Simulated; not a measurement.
# Simulated STM of Ni(111)-(2x1)-S, fcc site, part 2 of 4

What would an STM show on Ni(111)-(2x1)-S, fcc site at several biases?

Plane-wave DFT, PBE, built-in PAW (the session's first sound run).

So far, work function, upper face (eV): step 2 (relaxing the slab) 4.92.

**3. Band densities for the images**

This step: plane-wave DFT, PBE, built-in PAW; Tersoff-Hamann images.

In the Tersoff-Hamann model the current follows the density of the states between the Fermi level and the bias, at the tip's place. That density is a faint tail, so the mesh is dense, empty bands are added and converged tightly, and narrow windows give the spectrum.

Contents of input.yaml:

```yaml
crystal:
  lattice:
    - [4.9780317395, 0.0, 0.0]
    - [1.2445079349, 2.1555509736, 0.0]
    - [0.0, 0.0, 24.9376874782]
  atoms:
    - { symbol: Ni, position: [0.0, 0.0, 0.3408495678], spin: 0.7 }
    - { symbol: Ni, position: [0.5, 0.0, 0.3408495678], spin: 0.7 }
    - { symbol: Ni, position: [0.16666667, 0.33333333, 0.4223436097], spin: 0.7 }
    - { symbol: Ni, position: [0.66666667, 0.33333333, 0.4223436097], spin: 0.7 }
    - { symbol: Ni, position: [0.3322869174, 0.6679926532, 0.5031851767], spin: 0.7 }
    - { symbol: Ni, position: [0.8331051345, 0.6673556216, 0.5041915312], spin: 0.7 }
    - { symbol: Ni, position: [-0.00968565, 0.0099595301, 0.5874587859], spin: 0.7 }
    - { symbol: Ni, position: [0.5047508369, -0.0045434209, 0.5846415937], spin: 0.7 }
    - { symbol: S, position: [0.190613658, 0.309686552, 0.6518931768] }
magnetization:
  spin_polarized: true
kpoints:
  mp_grid: { grid: [18, 30, 1] }
hamiltonian:
  xc: pbe
scf:
  occupations: { method: fermi_dirac, width: 0.05 }
  convergence: { dr2_threshold: 1.0e-09 }
  n_extra_bands: 20
efield:
  axis: 3
  dipole_correction: true
  ramp_position: 0.97
  ramp_width: 0.06
output:
  band_densities:
    - { e_range: [-0.05, 0] }
    - { e_range: [-0.4, 0] }
    - { e_range: [-1.2, 0] }
    - { e_range: [0, 0.05] }
    - { e_range: [0, 0.4] }
    - { e_range: [0, 1.2] }
    - { e_range: [-2.0, -1.8] }
    - { e_range: [-1.8, -1.6] }
    - { e_range: [-1.6, -1.4] }
    - { e_range: [-1.4, -1.2] }
    - { e_range: [-1.2, -1.0] }
    - { e_range: [-1.0, -0.8] }
    - { e_range: [-0.8, -0.6] }
    - { e_range: [-0.6, -0.4] }
    - { e_range: [-0.4, -0.2] }
    - { e_range: [-0.2, 0.0] }
    - { e_range: [0.0, 0.2] }
    - { e_range: [0.2, 0.4] }
    - { e_range: [0.4, 0.6] }
    - { e_range: [0.6, 0.8] }
    - { e_range: [0.8, 1.0] }
    - { e_range: [1.0, 1.2] }
    - { e_range: [1.2, 1.4] }
    - { e_range: [1.4, 1.6] }
    - { e_range: [1.6, 1.8] }
    - { e_range: [1.8, 2.0] }
  band_residual_tolerance: 0.0001
  dos: { projected: true, e_range: [-5, 4] }
  write_potential: true
  write_density: true
  volumetric_format: npy
```

Command:

```sh
$ dft run input.yaml --threads 4 --pin off --max-ram 12288MiB --backend cpu --events-out ev --progress --plain --runs-dir out
```

Numbers of over 12 decimals in the logs are rounded to 6 here.

What it wrote:

```text
[...]
Crystal: 9 atoms, lattice volume = 267.591 Å³
Basis set: ecut = 420 eV, 5173 PW (Γ)
Bands: 95, of which v1, the nominal top of the filled ones, is band 75 counted from 1 (74 counted from 0)
Symmetry: 1 space group operations
k-points: 272 of 540 (time reversal used)
[...]
Starting moments: Σ|m| = 5.6 μB on 8 of 9 sites
[...]
SCF iter   1: F=—  HF=-47610.567853 eV  |F-HF|=—  |Δ(HF+E_count)|=         —  Δρ=2.98e-2 (↑1.99e-2 ↓2.98e-2)  dr2=1.24e1  dr2_m=7.43e-1  M=5.793 μB ∫|m|=6.133 μB  β_m=1.00  ethr=3.10e-3  p=-0.000 e·Å  D=-7.58e-7 V/Å  ΔV_dip=0.00 eV  dr2_dipole=1.81e0  V_vac-E_F(+/−)=7.03/7.03 eV  ⟨swp⟩=9.8  Hψ=267504  notcnv=0  defer=2746
[...]
SCF iter  19: F=-47618.512860 eV  HF=-47618.512860 eV  |F-HF|=3.57e-10  |Δ(HF+E_count)|=  7.28e-11  Δρ=3.65e-7 (↑1.51e-7 ↓3.65e-7)  dr2=5.73e-10  dr2_m=3.56e-11  M=4.715 μB ∫|m|=5.410 μB  ethr=1.00e-12  p=0.008 e·Å  D=5.33e-3 V/Å  ΔV_dip=-0.13 eV  dr2_dipole=7.21e-12  V_vac-E_F(+/−)=4.92/5.05 eV  ⟨swp⟩=15.7  Hψ=261342  notcnv=0
SCF 1 converged in 19 iterations: F = -47618.512860 eV  dr2 = 5.73e-10
[...]
solved again in the potential of the output density, not every published eigenvalue holds within its bar: in spin ↑, 1301 eigenvalues moved, the lowest at band 0; the one that moved furthest (k=15, band 0), published at -100.268 eV, moved by 0.00014 eV, against a bar of 0.00013 eV; in spin ↓, 108 eigenvalues moved, the lowest at band 3; the one that moved furthest (k=15, band 3), published at -99.369 eV, moved by 0.0 [...]
[...]
SCF converged after 19 iterations
Magnetization: 4.7152 μB (77.3576 up, 72.6424 down)
Absolute magnetization: 5.4158 μB (∫|ρ↑−ρ↓|, with the PAW one-centre terms)
[...]
Per-site moments (μB) at R_I (Å): [(0.707606, 1.026719), (0.735359, 1.026719), (0.722159, 1.020563), (0.715023, 1.022327), (0.690213, 1.020563), (0.565888, 1.012839), (0.344037, 0.910891), (0.457874, 0.889196), (0.038516, 0.889196)]
Free energy (F): -47618.512860 eV
[...]
Internal energy: -47618.393353 eV  (E = F + TS)
E sigma→0 (E₀):  -47618.453107 eV
Entropy (-TS):   -0.119506 eV (-13.278 meV/atom)
Fermi energy:    3.418922 eV
Dipole field:    D = 0.005336 V/Å  (p = 0.007891 e·Å, saw-weighted, corrected)
Work function:   Φ+ = 4.9215 eV   Φ− = 5.0546 eV
[...]
--- Band table (eV; the first three rows and the last of 544) ---
  k-point 0 ↑: bands = [... 71 lower, 2.7304, 2.7470, 2.8006, 2.8175, 2.9092, 2.9812, 2.9949, 3.2052, ... 16 higher]
  k-point 1 ↑: bands = [... 71 lower, 2.6775, 2.7250, 2.7545, 2.8228, 2.9132, 2.9466, 2.9918, 3.3843, ... 16 higher]
  k-point 2 ↑: bands = [... 71 lower, 2.6689, 2.7324, 2.7507, 2.7873, 2.8611, 2.8778, 3.0232, 3.7096, ... 16 higher]
  k-point 271 ↓: bands = [... 71 lower, 3.5483, 3.6703, 3.7183, 4.0526, 4.2979, 4.9709, 5.1213, 5.4635, ... 16 higher]
--- Band densities, each state counted as filled ---
  window                                       electrons  max residual (eV)  cut levels
  e_range: [-0.05, 0]                0.133333 + 0.487037             5.7e-6           0
  e_range: [-0.4, 0]                 1.170370 + 3.888889             5.7e-6           0
  e_range: [-1.2, 0]               11.088889 + 12.240741             5.7e-6           0
  e_range: [0, 0.05]                 0.140741 + 0.600000             8.9e-6           0
  e_range: [0, 0.4]                  0.812963 + 4.433333             9.9e-6           0
  e_range: [0, 1.2]                  1.959259 + 6.272222             5.0e-5           0
  e_range: [-2, -1.8]                1.650000 + 1.977778             3.0e-6           0
  e_range: [-1.8, -1.6]              2.035185 + 2.259259             3.0e-6           0
  e_range: [-1.6, -1.4]              1.885185 + 2.840741             3.0e-6           0
  e_range: [-1.4, -1.2]              2.451852 + 1.898148             3.0e-6           0
  e_range: [-1.2, -1]                2.464815 + 1.990741             2.9e-6           0
  e_range: [-1, -0.8]                2.631481 + 2.031481             2.8e-6           0
  e_range: [-0.8, -0.6]              3.385185 + 2.005556             3.0e-6           0
  e_range: [-0.6, -0.4]              1.437037 + 2.324074             3.0e-6           0
  e_range: [-0.4, -0.2]              0.644444 + 1.890741             3.0e-6           0
  e_range: [-0.2, 0]                 0.525926 + 1.998148             5.7e-6           0
  e_range: [0, 0.2]                  0.507407 + 2.774074             9.9e-6           0
  e_range: [0.2, 0.4]                0.305556 + 1.659259             9.0e-6           0
  e_range: [0.4, 0.6]                0.311111 + 0.712963             5.0e-5           0
  e_range: [0.6, 0.8]                0.279630 + 0.457407             4.9e-5           0
  e_range: [0.8, 1]                  0.220370 + 0.353704             4.9e-5           0
  e_range: [1, 1.2]                  0.335185 + 0.314815             5.0e-5           0
  e_range: [1.2, 1.4]                0.279630 + 0.262963             4.5e-5           0
  e_range: [1.4, 1.6]                0.211111 + 0.366667             4.5e-5           0
  e_range: [1.6, 1.8]                0.274074 + 0.268519             3.5e-5           0
  e_range: [1.8, 2]                  0.288889 + 0.275926             3.9e-5           0
```

Wall time 20 min (4 threads of Arm Neoverse V1, shared host); peak memory 11 GiB; 77 min of CPU time.

Reading the cycles: dr2 is the Hartree energy of the density residual (eV), the measure of convergence; HF is the Harris–Foulkes estimate of the energy, which meets the free energy F at convergence.

This step gave:

```yaml
energy_at_zero_smearing: -47618.4531 eV
total_moment: 4.715 μB
work_function_lower_face: 5.055 eV
dipole_along_the_normal: 0.007891 e·Å
decay_constant_at_minus_0p05_v: 1.321 Å⁻¹
decay_constant_at_minus_0p4_v: 1.307 Å⁻¹
decay_constant_at_minus_1p2_v: 1.328 Å⁻¹
decay_constant_at_plus_0p05_v: 1.309 Å⁻¹
decay_constant_at_plus_0p4_v: 1.262 Å⁻¹
decay_constant_at_plus_1p2_v: 1.225 Å⁻¹
step_between_the_vacuum_levels: -0.1331 eV
```

Tip height over the top atom over a1 and a2. Constant current at the density 2.439e-05 e/Å^3, sample bias +0.4 V.

Values in Å, 12 rows by 16 columns, each cell a mean:
```
3.04 3.08 3.10 3.12 3.11 3.09 3.05 3.00 2.91 2.83 2.77 2.75 2.78 2.85 2.92 2.98
3.05 3.08 3.10 3.11 3.10 3.08 3.04 2.98 2.91 2.83 2.77 2.76 2.80 2.87 2.94 3.00
3.08 3.10 3.11 3.11 3.09 3.07 3.03 2.97 2.89 2.82 2.76 2.76 2.81 2.89 2.97 3.03
3.10 3.12 3.13 3.12 3.10 3.06 3.02 2.96 2.88 2.80 2.75 2.75 2.81 2.90 2.98 3.05
3.12 3.14 3.15 3.14 3.11 3.07 3.02 2.95 2.86 2.78 2.72 2.73 2.79 2.89 2.98 3.06
3.12 3.15 3.16 3.15 3.12 3.08 3.02 2.95 2.85 2.77 2.71 2.70 2.77 2.87 2.98 3.06
3.12 3.16 3.17 3.17 3.14 3.10 3.04 2.96 2.86 2.76 2.69 2.67 2.74 2.84 2.95 3.05
3.11 3.15 3.18 3.17 3.15 3.11 3.05 2.97 2.87 2.77 2.69 2.66 2.71 2.82 2.93 3.03
3.09 3.14 3.17 3.17 3.16 3.12 3.06 2.99 2.88 2.78 2.70 2.66 2.70 2.79 2.90 3.00
3.07 3.12 3.16 3.17 3.15 3.12 3.07 3.00 2.90 2.80 2.71 2.68 2.70 2.78 2.88 2.98
3.04 3.10 3.13 3.15 3.14 3.12 3.07 3.00 2.91 2.82 2.74 2.70 2.73 2.79 2.88 2.96
3.03 3.08 3.12 3.13 3.13 3.11 3.07 3.00 2.92 2.83 2.75 2.73 2.75 2.82 2.89 2.96
```
Columns: a1 from 0 to 0.944; rows upwards: a2 from 0 to 0.944.

Tip height over the top atom over a1 and a2. Constant current at the density 5.173e-07 e/Å^3, sample bias +0.4 V, tip polarisation 0.4 along the up spin.

Ten even steps from '0' (4.34 Å) to '9' (4.61 Å):
```
788998765321012346
788998765321012346
788988765321012356
789988764321012356
789998764321012356
889998764310012356
899998764310012357
899998764310002357
899998764310002357
899998764310001356
899998764310001356
899999764310001346
799999865310001346
789999865310001246
789999865320001246
789999865320001246
789998865321001346
789998765321001346
```
Columns: a1 from 0 to 0.944; rows upwards: a2 from 0 to 0.944.

Tip height over the top atom over a1 and a2. Constant current at the density 1.825e-06 e/Å^3, sample bias +1.2 V, tip polarisation 0.4 along the up spin.

Ten even steps from '_' (4.33 Å) to '@' (4.62 Å):
```
##%%@@@@@@%%%%**++--::..____..--==**
##%%@@@@@@%%##**++--::..____..--==**
##%%@@@@@@%%##**++--::..____::--++**
##%%@@@@@@%%##**++--::..____::--++**
##%%@@@@@@%%##**++--::______::--++**
%%%%@@@@@@%%##**==--..______::--++**
%%@@@@@@@@%%##**==--..______::--++**
%%@@@@@@@@%%##**==--..______..--++**
%%@@@@@@@@%%##**==--..______..--++**
%%@@@@@@@@%%##**==--..______..--++**
%%@@@@@@@@@@%%**++--..______..--++**
%%@@@@@@@@@@%%**++--..______..--==**
##@@@@@@@@@@%%**++--..______..--==**
##%%@@@@@@@@%%**++--..______..--==**
##%%@@@@@@@@%%**++--::______..::==**
##%%@@@@@@@@%%**++--::______..--==**
##%%@@@@@@@@%%**++--::______..--==**
##%%@@@@@@%%%%**++--::..____..--==**
```
Columns: a1 from 0 to 0.944; rows upwards: a2 from 0 to 0.944.

Tip height over the top atom over a1 and a2. Constant current at the density 3.811e-07 e/Å^3, sample bias -0.4 V, tip polarisation 0.4 along the up spin.

Values in Å, 12 rows by 16 columns, each cell a mean:
```
4.53 4.55 4.56 4.56 4.55 4.54 4.52 4.49 4.46 4.44 4.42 4.42 4.43 4.46 4.48 4.51
4.54 4.55 4.56 4.56 4.55 4.54 4.51 4.49 4.46 4.44 4.42 4.42 4.44 4.46 4.49 4.51
4.54 4.55 4.56 4.56 4.55 4.53 4.51 4.49 4.46 4.44 4.42 4.42 4.44 4.46 4.49 4.52
4.54 4.56 4.56 4.56 4.55 4.53 4.51 4.48 4.46 4.43 4.42 4.42 4.44 4.46 4.49 4.52
4.54 4.56 4.56 4.56 4.55 4.53 4.51 4.48 4.45 4.43 4.42 4.42 4.43 4.46 4.49 4.52
4.54 4.56 4.57 4.56 4.55 4.54 4.51 4.48 4.45 4.43 4.41 4.42 4.43 4.46 4.49 4.52
4.54 4.56 4.57 4.57 4.56 4.54 4.51 4.49 4.45 4.43 4.41 4.41 4.43 4.45 4.49 4.52
4.54 4.56 4.57 4.57 4.56 4.54 4.52 4.49 4.45 4.43 4.41 4.41 4.43 4.45 4.48 4.51
4.54 4.56 4.57 4.57 4.56 4.54 4.52 4.49 4.46 4.43 4.41 4.41 4.42 4.45 4.48 4.51
4.54 4.56 4.56 4.57 4.56 4.54 4.52 4.49 4.46 4.43 4.42 4.41 4.42 4.45 4.48 4.51
4.53 4.55 4.56 4.56 4.56 4.54 4.52 4.49 4.46 4.44 4.42 4.42 4.43 4.45 4.48 4.51
4.53 4.55 4.56 4.56 4.55 4.54 4.52 4.49 4.46 4.44 4.42 4.42 4.43 4.45 4.48 4.51
```
Columns: a1 from 0 to 0.944; rows upwards: a2 from 0 to 0.944.

Density over a1 and a2. Constant height 4.5 Å over the top atom, sample bias +0.4 V, tip polarisation 0.4 along the up spin.

Ten even steps from '0' (3.57 × 1e-7 e/Å³) to '9' (6.94 × 1e-7 e/Å³):
```
678888754210001235
678887654210001235
678887653210001245
678887653210001245
788887653210001245
788987653210001245
789987653210001246
789987653210001246
789998653210001246
789998653210001245
789998753210001245
789998753210001235
789998753210000235
689998754210000235
689998754210000235
678998754210001234
678998754210001234
678988754210001234
```
Columns: a1 from 0 to 0.944; rows upwards: a2 from 0 to 0.944.

Table of local density of states 4 A over the top atom by energy, zero at the Fermi level; values in e/(Å³ eV):

```csv
energy (eV),mean over the cell,over S (atom 9),over Ni (atom 7)
-1.90,9.8e-7,1.6e-6,1.2e-6
-1.70,1.0e-6,1.6e-6,1.2e-6
-1.50,9.4e-7,1.6e-6,1.2e-6
-1.30,1.9e-6,3.1e-6,2.2e-6
-1.10,1.5e-6,2.4e-6,1.9e-6
-0.90,2.0e-6,3.1e-6,2.4e-6
-0.70,2.3e-6,3.3e-6,2.8e-6
-0.50,3.3e-6,4.6e-6,3.9e-6
-0.30,3.0e-6,3.7e-6,3.4e-6
-0.10,3.1e-6,4.1e-6,3.4e-6
-0.03,2.9e-6,3.8e-6,3.0e-6
0.03,3.6e-6,4.9e-6,4.0e-6
0.10,4.5e-6,6.2e-6,5.0e-6
0.30,5.1e-6,6.9e-6,5.6e-6
0.50,5.6e-6,7.8e-6,6.1e-6
0.70,4.5e-6,6.7e-6,5.0e-6
0.90,5.2e-6,7.1e-6,5.5e-6
1.10,6.6e-6,9.8e-6,7.9e-6
1.30,6.3e-6,8.3e-6,6.9e-6
1.50,9.1e-6,1.2e-5,1.1e-5
1.70,9.4e-6,1.2e-5,1.0e-5
1.90,1.2e-5,1.4e-5,1.3e-5
```

Spin polarisation of the vacuum states at 4 A against energy, zero at the Fermi level:

```
energy (eV)  mean over the cell  over S (atom 9)  over Ni (atom 7)
      -1.90               0.229            0.260             0.274
      -1.70               0.133            0.166            0.0781
      -1.50              -0.309           -0.294            -0.352
      -1.30             -0.0101          -0.0477           -0.0114
      -1.10             -0.0282          -0.0625           -0.0463
      -0.90               0.215            0.181             0.232
      -0.70              -0.267           -0.336            -0.267
      -0.50              0.0830           0.0258            0.0567
      -0.30               0.365            0.293             0.317
      -0.10               0.362            0.399             0.412
      -0.03               0.410            0.462             0.458
       0.03               0.365            0.430             0.403
       0.10              0.0466            0.148            0.0556
       0.30              -0.252           -0.129            -0.253
       0.50              -0.211           -0.205            -0.233
       0.70              0.0337          -0.0395            0.0311
       0.90              -0.259           -0.216            -0.255
       1.10               0.322            0.353             0.382
       1.30               0.303            0.235             0.304
       1.50              -0.413           -0.409            -0.438
       1.70               0.112           0.0965             0.101
       1.90             0.00299           0.0455            0.0144
```

States from -0.05 to 0 eV. Table of planar mean of the window's density by height over the top atom:

```
height over the top atom (Å)  planar mean of the window's density (e/Å³)
                        1.50                                      1.3e-4
                        1.75                                      6.3e-5
                        2.00                                      3.1e-5
                        2.25                                      1.6e-5
                        2.50                                      7.9e-6
                        2.75                                      4.0e-6
                        3.00                                      2.0e-6
                        3.25                                      1.0e-6
                        3.50                                      5.4e-7
                        3.75                                      2.8e-7
                        4.00                                      1.4e-7
                        4.25                                      7.4e-8
                        4.50                                      3.8e-8
                        4.75                                      2.0e-8
                        5.00                                      1.0e-8
                        5.25                                      5.5e-9
                        5.50                                      2.9e-9
                        5.75                                      1.5e-9
                        6.00                                     8.2e-10
                        6.25                                     4.4e-10
                        6.50                                     2.4e-10
                        6.75                                     1.3e-10
                        7.00                                     6.9e-11
```

Projected DOS per atom over height of the atomic layer and energy from the Fermi level. Layers: Ni2 Ni2 Ni2 Ni2 S from below.

Values in states/eV, 22 rows by 5 columns, each cell a mean:
```
0.10 0.11 0.13 0.15 0.48
0.13 0.13 0.13 0.16 0.30
0.14 0.15 0.12 0.14 0.23
0.17 0.17 0.14 0.17 0.27
0.23 0.23 0.18 0.23 0.29
0.24 0.23 0.21 0.22 0.28
0.28 0.25 0.25 0.25 0.31
0.32 0.27 0.29 0.31 0.33
0.60 0.47 0.56 0.65 0.58
1.91 1.94 1.68 1.27 0.65
1.79 1.40 1.53 1.70 0.51
3.52 3.06 3.44 2.66 0.41
3.06 2.43 2.28 2.64 0.32
3.55 2.39 2.61 2.40 0.27
2.99 2.22 2.24 2.46 0.27
2.39 2.45 2.34 2.30 0.33
1.59 1.87 1.86 2.12 0.48
1.27 1.78 1.87 1.80 0.72
0.98 1.53 1.49 1.17 0.54
0.84 1.58 1.29 1.03 0.83
0.48 0.97 0.83 0.80 1.05
0.29 0.50 0.45 0.45 0.79
```
Columns: height of the atomic layer (Å) from 8.5 to 16.3 (not evenly spaced); rows upwards: energy from the Fermi level (eV) from -4.97 to 3.92.

Site moment by atom:

```csv
atom,site moment (μB)
Ni1,0.708
Ni2,0.735
Ni3,0.722
Ni4,0.715
Ni5,0.690
Ni6,0.566
Ni7,0.344
Ni8,0.458
S9,0.039
```

Spin density in the ca plane at fractional y = 0.310, with atoms of Ni and S within 0.2 Å of it.

Ten even steps from '0' (0.0 e/Å³) to '9' (1.9 e/Å³), each cell a mean:
```
00000000000000000000000000000000000000000000
00000000000000000000000000000000000000000000
00000000110000000000000000000000000000000000
00000001771000000000000000000000000000000000
00000001771000000000000000000000000000000000
00000000110000000000000000000000000000000000
00000000000000000000000000000000000000000000
00000000000000000000000000000000000000000000
00000000000000000000000000000000000000000000
00000000330000000000000000000000000000000000
00000002991000000000000000000000000000000000
00000001330000000000000000000000000000000000
00000000000000000000000000000000000000000000
```
Columns run along c (16.0 Å, from fractional 0.30 to 0.94 of the cell), rows up along a (5.0 Å). Atoms in or near the plane, at fractional coordinates: Ni at (0.42, 0.17), Ni at (0.42, 0.67), S at (0.65, 0.19).

Band density in the ca plane at fractional y = 0.310, with atoms of Ni and S within 0.2 Å of it.

Ten steps, logarithmic in the rise over the least value, from '0' (0.00 Å⁻³) to '9' (0.17 Å⁻³), each cell a mean:
```
11232100000002321123420011000000000000000000
01232001110002321013420000000000000000000000
00111013553101110001210000000000000000000000
00000015995100000000000000000000000000000000
00000016995100000000000000000000000000000000
11121013553001110001110000000000000000000000
12342101110011210013310000000000000000000000
12343100000012221013310122100000000000000000
11232002321001110012211233210000000000000000
11111015874100000001101222210000000000000000
00000026996200000000001201210000000000000000
00000025774100000000001233210000000000000000
01111001232001110012210222210000000000000000
```
Columns run along c (16.0 Å, from fractional 0.30 to 0.94 of the cell), rows up along a (5.0 Å). Atoms in or near the plane, at fractional coordinates: Ni at (0.42, 0.17), Ni at (0.42, 0.67), S at (0.65, 0.19).

Band density in the ca plane at fractional y = 0.310, with atoms of Ni and S within 0.2 Å of it.

Ten steps, logarithmic in the rise over the least value, from '0' (0.0 Å⁻³) to '9' (1.2 Å⁻³), each cell a mean:
```
12343100000012321123431011100000000000000000
12332101111012221013421000000000000000000000
01111013553101110001210000000000000000000000
00000025995100000000000000000000000000000000
00000026995100000000000000000000000000000000
01121013553001110011210000000000000000000000
12332101111012221013320000000000000000000000
12343100110012321024420122100000000000000000
11222102332001210013211233210000000000000000
01110015774100000001101222210000000000000000
00000026995100000000001201210000000000000000
01110014775100000000101233210000000000000000
11222102332001111012210222210000000000000000
```
Columns run along c (16.0 Å, from fractional 0.30 to 0.94 of the cell), rows up along a (5.0 Å). Atoms in or near the plane, at fractional coordinates: Ni at (0.42, 0.17), Ni at (0.42, 0.67), S at (0.65, 0.19).

By hand: a state at energy E under a flat barrier decays with κ = 0.512 √(barrier in eV) Å⁻¹. For the window at +0.05 V the mean barrier is 4.92 − (+0.03) = 4.90 eV, so κ = 1.13 Å⁻¹ for states at the zone centre; the fit gives 1.31 Å⁻¹. It is larger, as for states with momentum along the surface, which decay faster.

Over the biases and setpoints the corrugation runs from 0.16 to 0.61 Å.

(Continued in part 3 of 4.)

[Logs are printed without paths, hosts, clocks, repeated set-up lines and the standing remarks that a program may print on its own settings, such as how far it seeks lower states.]

[Hosts, paths, dates, database ids (printed as entryN), source tags and the programs' standing remarks are cut or masked in the printed files.]
